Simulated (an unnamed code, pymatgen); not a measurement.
**What does ZrCoCl6 look like in a diffractometer?**

```cif
data_sample
_cell_length_a 9.63155
_cell_length_b 9.63155
_cell_length_c 9.63155
_cell_angle_alpha 90.0000
_cell_angle_beta 90.0000
_cell_angle_gamma 90.0000
_space_group_name_H-M_alt 'P 1'
_space_group_IT_number 1
loop_
_space_group_symop_operation_xyz
  'x,y,z'
loop_
_atom_site_label
_atom_site_type_symbol
_atom_site_fract_x
_atom_site_fract_y
_atom_site_fract_z
_atom_site_occupancy
  Zr1 Zr 0.500000 0.000000 0.000000 1
  Zr2 Zr 0.500000 0.500000 0.500000 1
  Zr3 Zr 0.000000 0.000000 0.500000 1
  Zr4 Zr 0.000000 0.500000 0.000000 1
  Co1 Co 0.000000 0.000000 0.000000 1
  Co2 Co 0.000000 0.500000 0.500000 1
  Co3 Co 0.500000 0.000000 0.500000 1
  Co4 Co 0.500000 0.500000 0.000000 1
  Cl1 Cl 0.000000 0.000000 0.75394 1
  Cl2 Cl 0.500000 0.000000 0.74606 1
  Cl3 Cl 0.500000 0.25394 0.000000 1
  Cl4 Cl 0.75394 0.000000 0.000000 1
  Cl5 Cl 0.500000 0.74606 0.000000 1
  Cl6 Cl 0.24606 0.000000 0.000000 1
  Cl7 Cl 0.000000 0.500000 0.25394 1
  Cl8 Cl 0.500000 0.500000 0.24606 1
  Cl9 Cl 0.500000 0.75394 0.500000 1
  Cl10 Cl 0.75394 0.500000 0.500000 1
  Cl11 Cl 0.500000 0.24606 0.500000 1
  Cl12 Cl 0.24606 0.500000 0.500000 1
  Cl13 Cl 0.500000 0.000000 0.25394 1
  Cl14 Cl 0.000000 0.000000 0.24606 1
  Cl15 Cl 0.000000 0.25394 0.500000 1
  Cl16 Cl 0.25394 0.000000 0.500000 1
  Cl17 Cl 0.000000 0.74606 0.500000 1
  Cl18 Cl 0.74606 0.000000 0.500000 1
  Cl19 Cl 0.500000 0.500000 0.75394 1
  Cl20 Cl 0.000000 0.500000 0.74606 1
  Cl21 Cl 0.000000 0.75394 0.000000 1
  Cl22 Cl 0.25394 0.500000 0.000000 1
  Cl23 Cl 0.000000 0.24606 0.000000 1
  Cl24 Cl 0.74606 0.500000 0.000000 1
```

The structure is made up (other elements in a known structure type) and was relaxed with DFT (PBEsol) in that symmetry; it need not be stable.

Q: Which lines appear with neutrons of λ = 1.594 Å between 10° and 80°, and how strong are they (all lines; no thermal factor)?

```tsv
2θ (°)	d (Å)	I	hkl
16.481	5.5608	1.5	111
19.052	4.8158	66.5	200
27.071	3.4053	7.3	220
31.858	2.9040	3.2	311
33.315	2.7804	83.4	222
38.658	2.4079	93.9	400
42.286	2.2096	3.5	331
43.439	2.1537	56.1	420
47.831	1.9660	5.3	422
50.932	1.8536	1.5	333, 511
55.822	1.7026	100.0	440
58.622	1.6280	0.9	531
59.537	1.6053	41.6	442, 600
63.114	1.5229	3.2	620
65.724	1.4688	0.9	533
66.582	1.4520	77.6	622
69.961	1.3902	47.8	444
72.448	1.3487	1.5	711, 551
73.269	1.3357	25.3	640
76.521	1.2871	5.0	642
78.930	1.2539	4.5	731, 553
```

The strongest lines are 440 at 55.82°, 400 at 38.66° and 222 at 33.31°. These are simulated lines (pymatgen; kinematic powder neutron diffraction, constant wavelength, bound coherent scattering lengths of natural elements, Lorentz factor 1/(sin² θ cos θ), nuclear scattering alone).

Intensity goes as |F|² × multiplicity × Lorentz factor, with F = Σ b exp(−B s²) × Σ exp 2πi(hx + ky + lz) over the elements, s = sin θ/λ (b in fm):

| hkl | s (Å⁻¹) | Zr: b·T × phase sum | Co: b·T × phase sum | Cl: b·T × phase sum | abs F | m | L | I |
| --- | --- | --- | --- | --- | --- | --- | --- | --- |
| 440 | 0.294 | 7.16 × (4.00) | 2.49 × (4.00) | 9.58 × (23.92) | 267.7 | 12 | 5.2 | 100.0 |
| 531 | 0.307 | 7.16 × (-4.00) | 2.49 × (4.00) | 9.58 × (0.59) | 13.0 | 48 | 4.8 | 0.9 |
| 420 | 0.232 | 7.16 × (4.00) | 2.49 × (4.00) | 9.58 × (7.97) | 114.9 | 24 | 7.9 | 56.1 |

For 440, |F| is 100 % of what all atoms in phase would give; for 531 it is 5 %.

Wall times of the underlying runs (ZrCoCl6), all on 4 threads of Arm Neoverse V2, shared host:

| program | run | level | atoms | k-mesh | cutoff | wall time |
| --- | --- | --- | --- | --- | --- | --- |
| pymatgen | neutron powder pattern | – | – | – | – | 1.2 s |
| unnamed code | cell relaxation | PBEsol, spin-polarised | 8 | 5×5×5 | 420 eV | 21 s |

[Logs are printed without paths, hosts, clocks, repeated set-up lines and the standing remarks that a program may print on its own settings, such as how far it seeks lower states.]

[A formula made up here can match a known compound.]
